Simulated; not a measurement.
# From LDA to G0W0: Si7H4C7 (hydrogen-terminated (110) film, 7 layers), part 2 of 2

Wanted: the fundamental gap of Si7H4C7 (hydrogen-terminated (110) film, 7 layers) with a many-body correction, and what it costs.

LDA, then G0W0 on it, plane waves, PAW. Known limits of the many-body steps: not at the basis limit; coarse mesh for a sheet.

So far. Step 2 (Bands along the symmetry lines): The gap is indirect, with the least direct gap 0.11 eV higher.

## (3) G0W0 on the 6×4×1 mesh

G0W0 replaces the xc potential by the self-energy, built once from these orbitals. Only a window of levels is corrected, while the sums run over the empty bands that the input names. This step takes PAW set soft_1 files.

This step: G0W0 on LDA, plane waves, PAW; PAW set soft_1.

File input.yaml:

```yaml
crystal:
  lattice:
    - [3.082985566, 0.0, 0.0]
    - [0.0, 4.36, 0.0]
    - [0.0, 0.0, 46.4]
  atoms:
    - { symbol: Si, position: [1.0, 0.0035293473, 0.4016300998] }
    - { symbol: C, position: [1.0, 0.7496128817, 0.4341628945] }
    - { symbol: Si, position: [0.5, 0.5020088762, 0.4342194752] }
    - { symbol: C, position: [0.5, 0.2437109954, 0.4020203455] }
    - { symbol: Si, position: [0.0, 0.0013124011, 0.4670860702] }
    - { symbol: C, position: [1.0, 0.7500133688, 0.5] }
    - { symbol: Si, position: [0.5, 0.50094955, 0.5] }
    - { symbol: C, position: [0.5, 0.2501481769, 0.4670861775] }
    - { symbol: Si, position: [1.0, 0.0013124011, 0.5329139298] }
    - { symbol: C, position: [1.0, 0.7496128817, 0.5658371055] }
    - { symbol: Si, position: [0.5, 0.5020088762, 0.5657805248] }
    - { symbol: C, position: [0.5, 0.2501481769, 0.5329138225] }
    - { symbol: Si, position: [1.0, 0.0035293473, 0.5983699002] }
    - { symbol: C, position: [0.5, 0.2437109954, 0.5979796545] }
    - { symbol: H, position: [1.0, 0.8082148057, 0.3748208062] }
    - { symbol: H, position: [0.5, 0.3880131414, 0.3823606718] }
    - { symbol: H, position: [1.0, 0.8082148057, 0.6251791938] }
    - { symbol: H, position: [0.5, 0.3880131414, 0.6176393282] }
  periodic: [true, true, false]
kpoints:
  mp_grid: { grid: [6, 4, 1] }
hamiltonian:
  xc: lda
  pseudopotentials: { kind: paw, paw: { folder: soft_1 }, xc_functional: pbe }
scf:
  occupations: { method: fixed }
  convergence: { dr2_threshold: 1.0e-10 }
gw:
  n_empty_bands: 919
  ecut_chi: 75.0
  qp_bands: [v4, c4]
  qp_kpoints: band_edges
  screening: { model: contour_deformation }
```

Started as:

```bash
dft run input.yaml --threads 3 --pin off --max-ram 92160MiB --backend cuda --events-out ev --progress --plain --runs-dir out --devices 1 --max-vram 13GiB
```

Numbers of over 12 decimals in the logs are rounded to 6 here.

Output:

```text
GPUs: using 1 of 1 available (devices: 1).
[...]
GPU FFT provider: cuFFT
GPU libraries: cuBLAS 13.8.2, cuFFT 12.4.0, cuSOLVER 12.3.4
Crystal: 18 atoms, lattice volume = 623.700 Å³
Basis set: ecut = 420 eV, 12151 PW (Γ)
Bands: 48, of which v1, the nominal top of the filled ones, is band 30 counted from 1 (29 counted from 0)
Symmetry: 4 space group operations
[...]
k-points: 12 of 24 (time reversal used)
[...]
GPU buffer pool allocated for 230400 grid points (all kernels)
[...]
SCF iter   1: F=—  HF=-6042.608034 eV  |F-HF|=—  |Δ(HF+E_count)|=         —  Δρ=7.66e-2  dr2=4.59e1  ethr=3.10e-3  ⟨swp⟩=8.2  Hψ=3259  notcnv=0  defer=189
[...]
SCF iter  13: F=-6027.606244 eV  HF=-6027.606244 eV  |F-HF|=6.10e-10  |Δ(HF+E_count)|=  2.40e-10  Δρ=6.57e-8  dr2=3.91e-11  ethr=1.00e-12  ⟨swp⟩=49.8  Hψ=7247  notcnv=0
SCF 1 converged in 13 iterations: F = -6027.606244 eV  dr2 = 3.91e-11
[...]
NSCF: frozen V_eff on 12 k-points
the band table was solved once the SCF had ended and its energy, with any forces and stress, was formed, with the checks that follow a solve (3445 applications of the Hamiltonian). They found nothing against the state; the energy, forces and stress were not computed again (output.eigenvalues in the input reference)
[...]
G₀W₀ screening: q 1/12
[... further progress lines ...]
SCF converged after 13 iterations
Free energy (F): -6027.606244 eV
[...]
Internal energy: -6027.606244 eV  (E = F + TS)
E sigma→0 (E₀):  -6027.606244 eV
Fermi energy:    -5.304103 eV
[...]
--- Band table (eV; the first three rows and the last of 12) ---
  k-point 0: bands = [... 26 lower, -5.6227, -5.5927, -5.4483, -5.3041, -3.4242, -2.3827, -1.4432 (-1.4432°), -0.9924 (-0.9924°), ... 14 higher]
  k-point 1: bands = [... 26 lower, -5.9442, -5.9071, -5.8970, -5.8180, -2.7584, -1.7989, -0.9882 (-0.9882°), -0.6311 (-0.6311°), ... 14 higher]
  k-point 2: bands = [... 26 lower, -6.4877, -6.4662, -6.3448, -6.3171, -1.1035, -0.8625, -0.6431, -0.2319, ... 14 higher]
  k-point 11: bands = [... 26 lower, -6.8370, -6.6202, -6.6066, -6.5707, -0.3778, -0.3371, -0.2008, 0.1247, ... 14 higher]
  ° read free of the cell's end (the report's vacuum.weakly_bound_levels)
[...]
--- G₀W₀: contour deformation, 6 samples at zero and on the imaginary axis and 1 off it, 24 q-points, 919 empty bands' worth ---
  eigenvalues of the whole cell's RPA ε∞ on this k-mesh (on a slab, of 1 + 4πα/V) = 1.2244, 2.3172, 2.4342; static W/v taken at q = 0 is 0.552043
  gw.qp_kpoints: band_edges: 5 of 12 stored k-points solved, in 1 pass; an edge of the gap read off the rows below is read off those points alone
    valence top: of the k-points left out ik 1 came nearest to being solved in a further pass, in band 30 (counted from 1, as in the quasiparticle table): it holds the edge there only if its correction is more favourable than any solved in that band by at least 0.514 eV; those differ by 0.298 eV
    conduction bottom: of the k-points left out ik 1 came nearest to being solved in a further pass, in band 31 (counted from 1, as in the quasiparticle table): it holds the edge there only if its correction is more favourable than any solved in that band by at least 0.771 eV; those differ by 0.166 eV
    ik  band        ε_KS         Σx   Σc(E_QP)       V_xc       Z   E_QP_lin       E_QP  E_QP is
     0    27     -5.6227   -18.0628     2.1338   -15.5660  0.7917    -5.9868    -5.9857  root
     0    28     -5.5927   -17.9932     2.1797   -15.3351  0.7921    -6.0730    -6.0710  root
     0    29     -5.4483   -18.5322     2.1484   -16.0426  0.7908    -5.7905    -5.7895  root
     0    30     -5.3041   -18.3856     2.1157   -15.9770  0.7920    -5.5978    -5.5971  root
     0    31     -3.4242    -7.0086    -3.6684   -11.4977  0.8184    -2.5985    -2.6034  root
     0    32     -2.3827    -6.8386    -3.8128   -11.5928  0.8166    -1.4338    -1.4412  root
     0    33     -1.4432    -5.1318    -3.4331    -9.4269  0.8351    -0.5746    -0.5812  root
     0    34     -0.9924    -2.9210    -2.4978    -6.0598  0.8662    -0.3479    -0.3514  root
     3    27     -6.5979   -18.2922     2.3998   -15.3665  0.7854    -7.1265    -7.1238  root
     3    28     -6.5243   -18.1739     2.4009   -15.2298  0.7868    -7.0703    -7.0675  root
     3    29     -6.1454   -18.0864     2.2684   -15.3580  0.7889    -6.6073    -6.6054  root
     3    30     -5.6546   -18.1343     2.2068   -15.4580  0.7914    -6.1260    -6.1240  root
     3    31     -2.2574    -6.5785    -3.6877   -11.1424  0.8196    -1.3748    -1.3812  root
     3    32     -1.2286    -5.1457    -3.3510    -9.3887  0.8305    -0.3291    -0.3366  root
     3    33     -0.6397    -5.8294    -3.6286   -10.3962  0.8245     0.3073     0.2985  root
     3    34     -0.4853    -7.1733    -4.1873   -12.4080  0.8086     0.5730     0.5621  root
     4    27     -6.7725   -18.0429     2.4305   -14.9844  0.7848    -7.4044    -7.4004  root
     4    28     -6.5108   -18.1018     2.3922   -15.1168  0.7871    -7.1071    -7.1036  root
     4    29     -5.9040   -18.2181     2.2283   -15.5613  0.7899    -6.3341    -6.3325  root
     4    30     -5.6536   -18.3753     2.1922   -15.8127  0.7909    -6.0252    -6.0241  root
     4    31     -1.6874    -6.3799    -3.8172   -11.1061  0.8187    -0.7710    -0.7784  root
     4    32     -0.8103    -5.1830    -3.5054    -9.6063  0.8278     0.1161     0.1076  root
     4    33     -0.4231    -6.7555    -4.1049   -11.8816  0.8118     0.6082     0.5980  root
     4    34     -0.3618    -6.7501    -4.2248   -12.0200  0.8099     0.6944     0.6833  root
     5    27     -6.5264   -18.4545     2.3989   -15.6371  0.7866    -6.9466    -6.9449  root
     5    28     -6.4298   -18.3358     2.3655   -15.4682  0.7868    -6.9343    -6.9319  root
     5    29     -6.4006   -18.5007     2.3655   -15.7057  0.7869    -6.8317    -6.8300  root
     5    30     -6.3644   -18.3571     2.3472   -15.5037  0.7870    -6.8730    -6.8706  root
     5    31     -0.2623    -5.5117    -3.8336   -10.3324  0.8206     0.7354     0.7248  root
     5    32     -0.1090    -5.8489    -3.8970   -10.7381  0.8188     0.8936     0.8831  root
     5    33      0.0230    -4.4563    -3.4135    -8.8404  0.8293     1.0040     0.9936  root
     5    34      0.3074    -7.2274    -4.4904   -12.8340  0.8026     1.4373     1.4236  root
     9    27     -8.0592   -18.2306     2.7791   -14.8077  0.7752    -8.7085    -8.7031  root
     9    28     -7.7829   -17.3886     2.6260   -13.8043  0.7778    -8.7533    -8.7412  root
     9    29     -6.9064   -18.3617     2.5147   -15.3532  0.7847    -7.4027    -7.4003  root
     9    30     -6.7905   -17.9691     2.4230   -14.9551  0.7857    -7.3849    -7.3815  root
     9    31     -3.5367    -7.0852    -3.6648   -11.5776  0.8175    -2.7041    -2.7091  root
     9    32     -3.2430    -7.4778    -3.6497   -11.9481  0.8156    -2.4175    -2.4224  root
     9    33     -2.3815    -6.6603    -3.8031   -11.4194  0.8149    -1.4177    -1.4256  root
     9    34     -1.6637    -7.2984    -3.9299   -12.2042  0.8099    -0.6793    -0.6879  root
```

Elapsed: 82 s, on 1 × NVIDIA H100 80GB HBM3 (shared by 6 runs) with 3 threads of AMD EPYC 7R13 (Zen 3), shared host; peak memory 4.9 GiB; 2 min of CPU time.

Numbers from this step:

| Quantity | Value |
| --- | --- |
| bands summed | 949 |
| plane waves in the screening matrix | 919 |
| q-points in the mesh | 24 |
| G0W0 gap on the mesh | 2.888 eV |
| k of the valence top | 0, 0, 0 |
| k of the conduction bottom | -0.5, 0, 0 |
| starting gap on the mesh | 1.767 eV |
| Z at the valence top | 0.7920 |
| Z at the conduction bottom | 0.8175 |
| least direct G0W0 gap on the computed points | 2.994 eV |

The gap on the mesh goes from 1.77 eV to 2.89 eV, a correction of +1.12 eV. Between the two edge states, bare exchange in place of the xc potential would open the gap by 6.90 eV, and correlation takes back 5.78 eV.

Limits: finite bands, cutoff and mesh; coarse mesh for a sheet. v1 is the top filled band, c1 the lowest empty one. Levels before and after the correction, in eV, zero at the valence-band top of each column:

```
           conduction bottom  valence top
Kohn-Sham               1.77         0.00
     G0W0               2.89         0.00
```

```csv
,level,occupation,energy (eV)
Kohn-Sham,Γ v3,2,-0.289
Kohn-Sham,Γ v2,2,-0.144
Kohn-Sham,Γ v1,2,0.000
Kohn-Sham,Γ c1,0,1.880
Kohn-Sham,Γ c2,0,2.921
Kohn-Sham,Γ c3,0,3.861
Kohn-Sham,(-0.5 0 0) v3,2,-2.479
Kohn-Sham,(-0.5 0 0) v2,2,-1.602
Kohn-Sham,(-0.5 0 0) v1,2,-1.486
Kohn-Sham,(-0.5 0 0) c1,0,1.767
Kohn-Sham,(-0.5 0 0) c2,0,2.061
Kohn-Sham,(-0.5 0 0) c3,0,2.923
G0W0,Γ v3,2,-0.474
G0W0,Γ v2,2,-0.192
G0W0,Γ v1,2,0.000
G0W0,Γ c1,0,2.994
G0W0,Γ c2,0,4.156
G0W0,Γ c3,0,5.016
G0W0,(-0.5 0 0) v3,2,-3.144
G0W0,(-0.5 0 0) v2,2,-1.803
G0W0,(-0.5 0 0) v1,2,-1.784
G0W0,(-0.5 0 0) c1,0,2.888
G0W0,(-0.5 0 0) c2,0,3.175
G0W0,(-0.5 0 0) c3,0,4.172
```

How the two edges are built up, in eV (the quasiparticle level is the starting level plus Σx plus Σc less Vxc):

| run | edge | start | Σx | Σc | Vxc | Z | QP |
| --- | --- | --- | --- | --- | --- | --- | --- |
| G0W0 | valence top | -5.30 | -18.39 | 2.12 | -15.98 | 0.79 | -5.60 |
| G0W0 | conduction bottom | -3.54 | -7.09 | -3.66 | -11.58 | 0.82 | -2.71 |

## (4) Results

| Item | Value |
| --- | --- |
| LDA gap | 1.77 eV, indirect |
| G0W0 gap on the mesh | 2.89 eV, from k = Γ to k = (-0.500, 0.000, 0.000) |
| GW settings | 6×4×1 mesh, 919 empty bands, screening to 75 eV, PAW set soft_1 files |
| known limits | not at the basis limit; coarse mesh for a sheet |

G0W0 changes the gap by +1.12 eV, from 1.77 eV to 2.89 eV on the mesh: the valence edge shifts by −0.29 eV and the conduction edge by +0.83 eV on the run's own scale; in a sheet such absolute shifts are far from their band limit. Z is 0.79 and 0.82 at the edges, as usual for well-defined quasiparticles. The GW step took 82 s, about 4.6 times the 18 s of the LDA step. The run is at finite bands, cutoff and mesh; with a second rung (401 bands and 41 eV gave 2.65 eV, 949 bands and 75 eV 2.89 eV), a line in one over the bands estimates the limit at 3.06 eV on this mesh. In a film the band edges may be surface states, so its gap need not approach the bulk's. At these cutoffs the gaps of films stand short of the band limit, often by tenths of an eV, while the trend with thickness is less touched. The mesh in the plane is coarse for a sheet; gap and any exciton binding can still move on denser ones.

[Paths, hosts, dates, memory and timing lines, banners, echoed tables and standing remarks are left out of the program output.]

[Logs are printed without paths, hosts, clocks, repeated set-up lines and the standing remarks that a program may print on its own settings, such as how far it seeks lower states.]

[Runs of the session that timed out or met a known fault of the program may be left out.]

[Cells called generated may have been cut or substituted from an entry of the Crystallography Open Database or the Materials Project.]

[Hosts, paths, dates, database ids (printed as entryN), source tags and the programs' standing remarks are cut or masked in the printed files.]
